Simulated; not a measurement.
# Calculated records

Simulated STM of Fe(110)-(2x1)-Ge, longbridge site. The cell holds 9 atoms: 8 Fe and 1 Ge. Its edges and angles: a = 4.971 Å, b = 2.485 Å, c = 25.220 Å, α = 90.0°, β = 90.0°, γ = 70.5°. Vacuum lies along c. The calculation used plane-wave DFT, LDA, built-in PAW; Tersoff-Hamann images (and 1 further level or step), with cutoff 420 eV, 14×26×1 k-mesh, Fermi-Dirac occupations, smearing width 0.05 eV, collinear spin, surface Fe(110)-(2x1)-Ge, longbridge site, biases (-0.2, -0.7, -1.5, 0.2, 0.7, 1.5) V, heights (3, 5) Å, PAW set soft 2, starting moments 2.5 2.5 2.5 2.5 2.5 2.5 2.5 2.5 0 μB in one of its runs. The work function is 4.89 eV, the filled states, sample bias -0.2 V, setpoint the mean density at 3 Å are corrugation 0.83 Å, highest over Ge and the filled states, sample bias -0.2 V, setpoint the mean density at 5 Å are corrugation 0.29 Å, highest over Ge. The filled states, sample bias -0.7 V, setpoint the mean density at 3 Å are corrugation 0.80 Å, highest over Ge and the filled states, sample bias -0.7 V, setpoint the mean density at 5 Å are corrugation 0.28 Å, highest over Ge. The filled states, sample bias -1.5 V, setpoint the mean density at 3 Å are corrugation 0.85 Å, highest over Ge and the filled states, sample bias -1.5 V, setpoint the mean density at 5 Å are corrugation 0.30 Å, highest over Ge. The empty states, sample bias +0.2 V, setpoint the mean density at 3 Å are corrugation 0.92 Å, highest over Ge and the empty states, sample bias +0.2 V, setpoint the mean density at 5 Å are corrugation 0.31 Å, highest over Ge. The empty states, sample bias +0.7 V, setpoint the mean density at 3 Å are corrugation 0.85 Å, highest over Ge and the empty states, sample bias +0.7 V, setpoint the mean density at 5 Å are corrugation 0.31 Å, highest over Ge. The empty states, sample bias +1.5 V, setpoint the mean density at 3 Å are corrugation 0.78 Å, highest over Ge. The empty states, sample bias +1.5 V, setpoint the mean density at 5 Å are corrugation 0.27 Å, highest over Ge. It took 4 runs, 48 min in all on 4 threads of Arm Neoverse V1, shared host (the runs of this entry). The bright spots lie over Ge in the filled states and over Ge in the empty states, with corrugations from 0.27 to 0.92 Å. Between 3 and 5 Å the density falls as exp(−2κz) with κ from 1.15 to 1.31 Å⁻¹, so the current drops by a factor of 9.9 to 14 per ångström. The run is spin-polarised, with a total moment of 18.05 μB a cell (absolute 18.66). The program's warnings: moment headroom below auto and xc potential rough in thin density. The in-plane cell was held at the value typed in, not relaxed. Spin-orbit coupling is left out.

[Hosts, paths, dates, database ids (printed as entryN), source tags and the programs' standing remarks are cut or masked in the printed files.]
